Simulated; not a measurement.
# Offsets and T(E) for GaN/AlN, part 2 of 5

Aim: the band alignment of GaN/AlN and what a thin layer of the second crystal passes. The lead is GaN zinc blende(001) and the layer set into it AlN zinc blende(001), on a common net of side 3.111 Å (-3.3 % and +0.0 % against typed lattice constants near PBE's). Layer spacings come from each crystal relaxed along the normal on that net, and the joins take bond lengths estimated from both crystals. The first steps treat the bulk crystals alone. PBEsol has lattice constants of its own, so the true strain differs. A measured valence offset exists (0.60 eV, GaN higher) and is compared at the end.

PBEsol DFT, plane waves, PAW files (the session's first sound run).

So far. Step 3 (Band edges, strain -0.0331, crystal GaN zinc …): The searched edges give 1.75 eV, as on the mesh.

**4. Relaxing along the normal, strain -0.0001, crystal AlN zinc blende(001)**

System of this step: AlN. Symmetry: F-43m, No. 216, cubic system. Conventional cell: a = 4.400 Å, b = 4.400 Å, c = 4.400 Å, α = 90.00°, β = 90.00°, γ = 90.00°. Nearest to Al lie 4 N at 1.91 Å. N has 4 Al at 1.91 Å nearest. Farther neighbours and most contacts between anions are not listed.

The crystal is held to the common net and relaxed along the normal.

The input, input.yaml:

```yaml
crystal:
  lattice:
    - [3.111, 0.0, 0.0]
    - [0.0, 3.111, 0.0]
    - [0.0, 0.0, 4.4002671252]
  atoms:
    - { symbol: Al, position: [0.0, 0.0, 0.0] }
    - { symbol: "N", position: [0.5, 0.0, 0.25] }
    - { symbol: Al, position: [0.5, 0.5, 0.5] }
    - { symbol: "N", position: [0.0, 0.5, 0.75] }
kpoints:
  mp_grid: { grid: [8, 8, 6] }
scf:
  occupations: { method: fixed }
  max_iter: 120
hamiltonian:
  xc: pbesol
output: {}
relax:
  f_tol: 0.01
  max_steps: 40
  cell: { fix: [a, b, angles] }
```

Launch:

```sh
dft run input.yaml --threads 8 --pin off --max-ram 16384MiB --backend cpu --events-out ev --progress --plain --runs-dir out
```

Numbers of over 12 decimals in the logs are rounded to 6 here.

Log:

```text
[...]
Crystal: 4 atoms, lattice volume = 42.587 Å³
Basis set: ecut = 420 eV, 855 PW (Γ), exchange–correlation on 48×48×60 points (8 copies of the dense FFT grid, shifted against one another)
Bands: 12, of which v1, the nominal top of the filled ones, is band 8 counted from 1 (7 counted from 0)
Symmetry: 16 space group operations
[...]
k-points: 60 of 384 (time reversal used)
[...]
SCF iter   1: F=—  HF=-1811.834272 eV  |F-HF|=—  |Δ(HF+E_count)|=         —  Δρ=9.89e-3  dr2=4.48e-2  ethr=1.77e-3  ⟨swp⟩=4.9  Hψ=3992  notcnv=0  defer=88
[...]
SCF iter   6: F=-1811.821474 eV  HF=-1811.821474 eV  |F-HF|=4.71e-11  |Δ(HF+E_count)|=   6.76e-9  Δρ=5.70e-7  dr2=4.13e-11  ethr=5.20e-11  ⟨swp⟩=1.6  Hψ=2159  notcnv=0
SCF 1 converged in 6 iterations: F = -1811.821474 eV  dr2 = 4.13e-11
[...]
relax step   1: F+E_penalty+E_count = -1811.82147398 eV  Δ(F+E_penalty+E_count) = +0.000e0 eV  max|allowed force component| = 2.121e-16 eV/Å  Δτ_max = 0.0000 Å  P = -2.946 GPa  Ω = 42.587 Å³  fix = [a, b, alpha, beta, gamma]  reactions: a -2.937, b -2.937 GPa  (6 SCF iters, dr2 threshold 1.00e-7 eV, accepted)
Crystal: 4 atoms, lattice volume = 42.344 Å³
Basis set: ecut = 420 eV, 847 PW (Γ), exchange–correlation on 48×48×60 points (8 copies of the dense FFT grid, shifted against one another)
[...]
SCF iter   4: F=-1811.825512 eV  HF=-1811.825512 eV  |F-HF|=2.32e-8  |Δ(HF+E_count)|=   1.42e-6  Δρ=1.77e-5  dr2=6.72e-8  ethr=2.50e-9  ⟨swp⟩=2.0  Hψ=2640  notcnv=0
SCF 2 converged in 4 iterations: F = -1811.825512 eV  dr2 = 6.72e-8
relax step   2: F+E_penalty+E_count = -1811.82551196 eV  Δ(F+E_penalty+E_count) = -4.038e-3 eV  max|allowed force component| = 1.154e-16 eV/Å  Δτ_max = 0.0000 Å  P = -1.826 GPa  Ω = 42.344 Å³  energy of the carried Pulay correction = +7.802e-4 eV  fix = [a, b, alpha, beta, gamma]  reactions: a -2.071, b -2.071 GPa  (4 SCF iters, dr2 threshold 4.00e-7 eV, accepted)
Crystal: 4 atoms, lattice volume = 42.145 Å³
Basis set: ecut = 420 eV, 823 PW (Γ), exchange–correlation on 48×48×60 points (8 copies of the dense FFT grid, shifted against one another)
[...]
SCF iter   4: F=-1811.826983 eV  HF=-1811.826983 eV  |F-HF|=1.82e-8  |Δ(HF+E_count)|=   8.55e-7  Δρ=1.55e-5  dr2=5.19e-8  ethr=2.50e-9  ⟨swp⟩=2.0  Hψ=2520  notcnv=0
SCF 3 converged in 4 iterations: F = -1811.826983 eV  dr2 = 5.19e-8
relax step   3: F+E_penalty+E_count = -1811.82698311 eV  Δ(F+E_penalty+E_count) = -1.471e-3 eV  max|allowed force component| = 7.199e-17 eV/Å  Δτ_max = 0.0000 Å  P = -0.890 GPa  Ω = 42.145 Å³  energy of the carried Pulay correction = +1.423e-3 eV  fix = [a, b, alpha, beta, gamma]  reactions: a -1.335, b -1.335 GPa  (4 SCF iters, dr2 threshold 4.00e-7 eV, accepted)
[...]
relax step   4: F+E_penalty+E_count = -1811.82575357 eV  Δ(F+E_penalty+E_count) = +1.230e-3 eV  max|allowed force component| = 8.327e-17 eV/Å  Δτ_max = 0.0000 Å  P = -0.943 GPa  Ω = 42.145 Å³  fix = [a, b, alpha, beta, gamma]  reactions: a -1.370, b -1.370 GPa  stress off target by 8.98e-2 GPa on what of the cell is left free  SCF on the basis re-selected at this cell (its energy is not comparable with the rows above)  (5 SCF iters)
[...]
relax step   5: F+E_penalty+E_count = -1811.82580063 eV  Δ(F+E_penalty+E_count) = -4.706e-5 eV  max|allowed force component| = 1.787e-16 eV/Å  Δτ_max = 0.0000 Å  P = -0.880 GPa  Ω = 42.132 Å³  energy of the carried Pulay correction = +4.330e-5 eV  fix = [a, b, alpha, beta, gamma]  reactions: a -1.320, b -1.320 GPa  (4 SCF iters, dr2 threshold 2.02e-8 eV, accepted)
[...]
SCF iter   5: F=-1811.825761 eV  HF=-1811.825761 eV  |F-HF|=0.00e0  |Δ(HF+E_count)|=  1.32e-11  Δρ=2.18e-8  dr2=9.05e-14  ethr=1.00e-12  ⟨swp⟩=4.0  Hψ=2257  notcnv=0
SCF 6 converged in 5 iterations: F = -1811.825761 eV  dr2 = 9.05e-14
relax step   6: F+E_penalty+E_count = -1811.82576142 eV  Δ(F+E_penalty+E_count) = +3.921e-5 eV  max|allowed force component| = 1.743e-16 eV/Å  Δτ_max = 0.0000 Å  P = -0.881 GPa  Ω = 42.132 Å³  fix = [a, b, alpha, beta, gamma]  reactions: a -1.321, b -1.321 GPa  stress off target by 2.47e-3 GPa on what of the cell is left free  SCF on the basis re-selected at this cell (its energy is not comparable with the rows above)  (5 SCF iters)
[...]
SCF converged after 5 iterations
Free energy (F): -1811.825761 eV
[...]
Internal energy: -1811.825761 eV  (E = F + TS)
E sigma→0 (E₀):  -1811.825761 eV
Fermi energy:    6.786650 eV
[...]
--- Stress (GPa, compression-positive) ---
       -1.320640       0.000000       0.000000
        0.000000      -1.320640       0.000000
        0.000000       0.000000      -0.002468
  P = ⅓ Tr σ = -0.8812 GPa (-8.812 kbar)
--- Relaxed structure (4 steps of the walk, 4 accepted, 2 SCFs on fresh bases) ---
[...]
cell:  # Å, volume = 42.1321 Å³
    - [3.111, 0, 0]
    - [0, 3.111, 0]
    - [0, 0, 4.353240]
  atoms:
    - { symbol: Al, position: [0, 0, 0] }
    - { symbol: N, position: [0.5, 0, 0.25] }
    - { symbol: Al, position: [0.5, 0.5, 0.5] }
    - { symbol: N, position: [0, 0.5, 0.75] }
```

Elapsed: 4 s, on 8 threads of Arm Neoverse N1, shared host; peak memory 0.38 GiB.

The steps of the relaxation:

```tsv
step	energy less that of the first step (eV)	largest force component (eV/Å)	pressure (GPa)	volume (Å³)
1	0.0000	0.0000	-2.95	42.59
2	-0.0040	0.0000	-1.83	42.34
3	-0.0055	0.0000	-0.89	42.15
4*	-0.0043	0.0000	-0.94	42.15
5	-0.0043	0.0000	-0.88	42.13
6*	-0.0043	0.0000	-0.88	42.13
```

Relaxation steps marked * repeat the geometry before them on a plane-wave basis chosen anew for their cell, so energy and pressure can jump there.

The run keeps the 16 symmetry operations that it works with, so distortions that break them were not tested.

```tsv
cell as run	before	after	change
a (Å)	3.111	3.111	+0.0 %
b (Å)	3.111	3.111	+0.0 %
c (Å)	4.400	4.353	-1.1 %
volume (Å³/atom)	10.65	10.53	-1.1 %
```

Final coordinates:

```xyz
4
Lattice="3.1110 0.0000 0.0000 0.0000 3.1110 0.0000 0.0000 0.0000 4.3532" Properties=species:S:1:pos:R:3 pbc="T T T"
Al    0.0000    0.0000    0.0000
N     1.5555    0.0000    1.0883
Al    1.5555    1.5555    2.1766
N     0.0000    1.5555    3.2649
```

This step gave:

* free energy: -1811.8258 eV
* Fermi energy: 6.787 eV
* pressure: -0.8812 GPa

The cell shrank by 1.1 % in volume.

**5. Band edges, strain -0.0001, crystal AlN zinc blende(001)**

The band edges of the next crystal.

input.yaml: that of step 4 with these lines changed.

```diff
@@ -4,3 +4,3 @@
     - [0.0, 3.111, 0.0]
-    - [0.0, 0.0, 4.4002671252]
+    - [0.0, 0.0, 4.3532397849]
   atoms:
@@ -12,2 +12,3 @@
   mp_grid: { grid: [8, 8, 6] }
+  band_path: { path: [VBM, CBM], npoints: 24 }
 scf:
@@ -17,6 +18,7 @@
   xc: pbesol
-output: {}
-relax:
-  f_tol: 0.01
-  max_steps: 40
-  cell: { fix: [a, b, angles] }
+output:
+  eigenvalues: true
+checkpoint:
+  write: AlN.run
+  compress: false
+  write_wavefunctions: false
```

Log:

```text
[...]
Crystal: 4 atoms, lattice volume = 42.132 Å³
Basis set: ecut = 420 eV, 823 PW (Γ)
Bands: 12, of which v1, the nominal top of the filled ones, is band 8 counted from 1 (7 counted from 0)
Symmetry: 16 space group operations
[...]
k-points: 60 of 384 (time reversal used)
[...]
SCF iter   1: F=—  HF=-1811.838488 eV  |F-HF|=—  |Δ(HF+E_count)|=         —  Δρ=9.92e-3  dr2=4.45e-2  ethr=1.77e-3  ⟨swp⟩=4.9  Hψ=3992  notcnv=0  defer=88
[...]
SCF iter   6: F=-1811.825771 eV  HF=-1811.825771 eV  |F-HF|=4.09e-11  |Δ(HF+E_count)|=   6.10e-9  Δρ=5.43e-7  dr2=3.84e-11  ethr=4.36e-11  ⟨swp⟩=3.3  Hψ=3602  notcnv=0
SCF 1 converged in 6 iterations: F = -1811.825771 eV  dr2 = 3.84e-11
[...]
SCF converged after 6 iterations
Free energy (F): -1811.825771 eV
[...]
Internal energy: -1811.825771 eV  (E = F + TS)
E sigma→0 (E₀):  -1811.825771 eV
Fermi energy:    6.786655 eV
[...]
--- Band table (eV; the first three rows and the last of 60) ---
  k-point 0: bands = [... 4 lower, 4.9240, 6.7438, 6.7438, 6.7867, 9.9171, 10.7778, 15.0676, 19.1110]
  k-point 1: bands = [... 4 lower, 5.0245, 6.1865, 6.5942, 6.5942, 10.3371, 11.4324, 15.2636, 18.6552]
  k-point 2: bands = [... 4 lower, 5.3126, 5.3126, 6.2112, 6.2112, 11.4486, 12.5164, 15.8414, 17.6862]
  k-point 59: bands = [... 4 lower, 3.3046, 3.3046, 4.0446, 4.0446, 12.7488, 12.7488, 17.9766, 17.9766]
```

Elapsed: 2.7 s, on 8 threads; peak memory 0.34 GiB.

This step gave:

| Item | Value |
| --- | --- |
| gap on the k-mesh | 3.130 eV |
| gap on path | 3.130 eV, by band count; negative where bands overlap |

Levels at VBM (eV): -4.87, -1.86, -1.86, -0.04, -0.04, 0.00, 3.13, 3.99.

The searched edges give 3.13 eV, as on the mesh.

**6. T(E) of the stack, stack GaN 16 / AlN 2, barrier thickness 2.22 Å**

This step: PBEsol DFT, plane waves, PAW files; ballistic transmission by layer matching, the first crystal as both leads.

System of this step: GaN (16) / AlN (2). The cell holds 18 atoms: 8 Ga, 9 N and 1 Al. Cell: a = 3.111 Å, b = 3.111 Å, c = 20.702 Å, α = 85.7°, β = 85.7°, γ = 90.0°. Regions: 0: GaN, 16 atoms (8 Ga and 8 N); 1: AlN, 2 atoms (1 Al and 1 N). The structure's axis is c.

The layer is set into the first crystal, whose middle serves as both leads. T(E) is solved over a window about the lead's gap, at the wavevectors (0, 0).

The input, input.yaml:

```yaml
crystal:
  lattice:
    - [3.111, 0.0, 0.0]
    - [0.0, 3.111, 0.0]
    - [1.5555, 1.5555, 20.5852240938]
  atoms:
    - { symbol: Ga, position: [0.0, 0.0, 0.0] }
    - { symbol: "N", position: [0.4720550799, -0.0279449201, 0.0558898402] }
    - { symbol: Ga, position: [0.4441101598, 0.4441101598, 0.1117796805] }
    - { symbol: "N", position: [-0.0838347604, 0.4161652396, 0.1676695207] }
    - { symbol: Ga, position: [-0.1117796805, -0.1117796805, 0.2235593609] }
    - { symbol: "N", position: [0.3602753994, -0.1397246006, 0.2794492012] }
    - { symbol: Ga, position: [0.3323304793, 0.3323304793, 0.3353390414] }
    - { symbol: "N", position: [-0.1956144408, 0.3043855592, 0.3912288816] }
    - { symbol: Ga, position: [-0.2235593609, -0.2235593609, 0.4471187219] }
    - { symbol: "N", position: [0.2484957189, -0.2515042811, 0.5030085621] }
    - { symbol: Ga, position: [0.2205507988, 0.2205507988, 0.5588984023] }
    - { symbol: "N", position: [-0.3073941213, 0.1926058787, 0.6147882426] }
    - { symbol: Ga, position: [-0.3353390414, -0.3353390414, 0.6706780828] }
    - { symbol: "N", position: [0.1367160385, -0.3632839615, 0.726567923] }
    - { symbol: Ga, position: [0.1087711184, 0.1087711184, 0.7824577633] }
    - { symbol: "N", position: [-0.4191738018, 0.0808261982, 0.8383476035] }
    - { symbol: Al, position: [-0.4461618912, -0.4461618912, 0.8923237824] }
    - { symbol: "N", position: [0.0274038582, -0.4725961418, 0.9451922837] }
kpoints:
  mp_grid: { grid: [8, 8, 1] }
scf:
  occupations: { method: fixed }
  max_iter: 120
hamiltonian:
  xc: pbesol
output:
  eigenvalues: true
  transmission:
    leads: [[7, 9]]
    kpoints: [[0.0, 0.0]]
    e_range: [-1.5, 3.8]
    de: 0.07
  write_potential: true
  write_density: true
  volumetric_format: npy
```

Log:

```text
Warning: crystal.symmetry: narrowed to the stabiliser of the k-point mesh — unitary ops 4 → 1; excluded 3 operations that carry a point of the 8×8×1 mesh (shift [0, 0, 0]) off the mesh (the run samples exactly the mesh kpoints.mp_grid names, as under crystal.symmetry.detect: false, and its converged state has the mesh's symmetry, not the crystal's; ε∞, the Born charges and the force constants of a linear response (`dielectric:` by the response, `phonons.method: dfpt`) are averaged over those of the crystal's operations that the state keeps within a tolerance, where `mesh_tensors`, `unaveraged_element` or `gamma_mean_max_change_ev_ang2` stands beside them; [rest of the remark cut]
[...]
Crystal: 18 atoms, lattice volume = 199.230 Å³
Basis set: ecut = 420 eV, 3913 PW (Γ)
Bands: 94, of which v1, the nominal top of the filled ones, is band 76 counted from 1 (75 counted from 0)
Symmetry: 1 space group operations
k-points: 34 of 64 (time reversal used)
[...]
SCF iter   1: F=—  HF=-33888.511964 eV  |F-HF|=—  |Δ(HF+E_count)|=         —  Δρ=1.19e-2  dr2=2.80e-1  ethr=1.77e-3  ⟨swp⟩=4.9  Hψ=10046  notcnv=0  defer=522
[...]
SCF iter   8: F=-33888.430904 eV  HF=-33888.430904 eV  |F-HF|=4.26e-9  |Δ(HF+E_count)|=   4.84e-9  Δρ=1.85e-6  dr2=3.90e-9  ethr=6.58e-11  ⟨swp⟩=11.5  Hψ=11193  notcnv=0
SCF 1 converged in 8 iterations: F = -33888.430904 eV  dr2 = 3.90e-9
[...]
transmission: 3 of 27 steps passed
transmission: 16 of 27 steps passed
transmission: 27 of 27 steps passed
SCF converged after 8 iterations
Free energy (F): -33888.430904 eV
[...]
Internal energy: -33888.430904 eV  (E = F + TS)
E sigma→0 (E₀):  -33888.430904 eV
Fermi energy:    9.718064 eV
[...]
--- Band table (eV; the first three rows and the last of 34) ---
  k-point 0: bands = [... 72 lower, 9.4056, 9.4612, 9.7167, 9.7181, 11.6393, 12.7277, 12.9126, 13.0487, ... 14 higher]
  k-point 1: bands = [... 72 lower, 9.2881, 9.3525, 9.4062, 9.6829, 12.5190, 13.1144, 13.3356, 13.6217, ... 14 higher]
  k-point 2: bands = [... 72 lower, 8.9802, 9.1729, 9.3635, 9.5538, 13.7579, 13.8311, 14.0186, 14.6170, ... 14 higher]
  k-point 33: bands = [... 72 lower, 6.6961, 6.6969, 6.7872, 6.8033, 12.6909, 12.8820, 13.1044, 13.6355, ... 14 higher]
--- Transmission ---
  basis      : 89 plane waves across, 27 finite elements along
  points     : 1, as listed
  energies   : 76 from -1.500000 to 3.750000 eV about the Fermi level, 0.070000 eV apart; the leads are filled to 0.960598 eV, and channels, transmission and decay are at 0.950000 eV
  crystal 0  : Ga1N1, at the sites [7, 9], period 2.3010 Å, over 18.41 Å; its Hamiltonian steps by up to 1.3 meV
    offset         : up to 0.0000 Å between an atom of the period and one for which it stands
    channels       : 0.000000e0 a spin
    conductance    : none, the energies end too early or step too widely for 300 K: set another output.transmission.e_range or a lower de, or, where they end at an eighth of basis.ecutwfc, a higher one
    slowest decay  : 0.1482 /Å at (0.0000, 0.0000)
  junction   : crystal 0 to crystal 0, 9.14 to 27.42 Å
    transmission   : 0.000000e0 a spin
[...]
```

It took 20 s on 8 threads; peak memory 1.3 GiB.

A gap read on the k-mesh alone can miss the band edges.

This step gave:

```yaml
free_energy: -33888.4309 eV
fermi_energy: 9.718 eV
gap_on_the_k_mesh: 1.921 eV
potential_step_in_the_lower_lead: 1.3 meV
slowest_decay_in_the_lead_at_its_filling_level: 0.1482 Å⁻¹
```

One spin. The transmission, mean over the listed wavevectors by energy, zero at the highest filled level on the SCF mesh:

```tsv
energy (eV)	transmission, mean over the listed wavevectors
-1.5000	2.19
-1.2200	2.10
-1.0100	2.02
-0.7300	1.88
-0.5200	1.71
-0.2400	1.18
-0.0300	0.267
0.2500	0
0.5300	0
0.7400	0
1.0200	0
1.2300	0
1.5100	0
1.7200	0
2.0000	0.669
2.2800	0.813
2.4900	0.851
2.7700	0.874
2.9100	0.877
2.9800	0.875
3.2600	0.106
3.4700	1.18
3.7500	1.72
```

Lower lead, k parallel (0, 0); values up to 1.5 1/Å, a degenerate pair printed once or twice; energies at which all values exceed this have no row. Im kz of the slowest decaying states against energy, zero at the highest filled level on the SCF mesh:

```tsv
energy (eV)	decay 1 (Å⁻¹)	decay 2 (Å⁻¹)	decay 3 (Å⁻¹)	decay 4 (Å⁻¹)
-1.50	1.05	-	-	-
-1.29	1.02	-	-	-
-1.08	0.989	-	-	-
-0.87	0.960	-	-	-
-0.66	0.932	-	-	-
-0.45	0.903	-	-	-
-0.24	0.875	-	-	-
-0.03	0.0771	0.847	-	-
0.18	0.114	0.161	0.161	0.818
0.39	0.135	0.262	0.262	0.790
0.60	0.146	0.328	0.328	0.760
0.81	0.150	0.379	0.379	0.731
1.02	0.146	0.421	0.421	0.701
1.23	0.136	0.456	0.456	0.669
1.44	0.117	0.486	0.486	0.637
1.65	0.0831	0.512	0.512	0.603
1.86	0.535	0.535	0.568	-
2.07	0.530	0.555	0.555	1.46
2.28	0.489	0.572	0.572	1.42
2.49	0.444	0.588	0.588	1.37
2.70	0.394	0.601	1.33	-
2.91	0.335	0.613	1.29	-
3.12	0.262	0.624	0.624	1.25
3.33	0.152	0.633	0.633	1.22
3.54	0.641	0.641	1.18	-
3.75	0.648	0.648	1.14	-
```

Lower lead, k parallel (0, 0). Table of Re kz of states that move upwards by energy, zero at the highest filled level on the SCF mesh:

```tsv
energy (eV)	channel 1 (Å⁻¹)	channel 2 (Å⁻¹)	channel 3 (Å⁻¹)
-1.50	-0.713	-0.713	-0.321
-1.29	-0.643	-0.643	-0.285
-1.15	-0.597	-0.597	-0.260
-0.94	-0.528	-0.528	-0.222
-0.80	-0.481	-0.481	-0.195
-0.59	-0.408	-0.408	-0.152
-0.38	-0.328	-0.328	-0.103
-0.24	-0.267	-0.267	-0.0570
-0.03	-0.144	-0.144	-
0.11	-	-	-
0.32	-	-	-
0.46	-	-	-
0.67	-	-	-
0.88	-	-	-
1.02	-	-	-
1.23	-	-	-
1.37	-	-	-
1.58	-	-	-
1.79	-	-	-
1.93	0.0732	-	-
2.14	0.130	-	-
2.28	0.161	-	-
2.49	0.203	-	-
2.63	0.229	-	-
2.84	0.268	-	-
3.05	0.306	-	-
3.19	0.332	-	-
3.40	0.371	-	-
3.54	-1.21	0.398	-
3.75	-1.09	0.440	-
```

At the listed wavevectors the lead's channels close after +0.04 eV and open again at +1.86 eV (grid energies). At +2.06 eV, 0.2 eV over the upper of these grid energies, the mean transmission is 0.72, and at -0.16 eV it is 0.53. In the worse lead the potential repeats within 1.3 meV, which the program lets pass.

(Part 2 of 5 ends here.)

[Logs are printed without paths, hosts, clocks, repeated set-up lines and the standing remarks that a program may print on its own settings, such as how far it seeks lower states.]

[Hosts, paths, dates, database ids (printed as entryN), source tags and the programs' standing remarks are cut or masked in the printed files.]
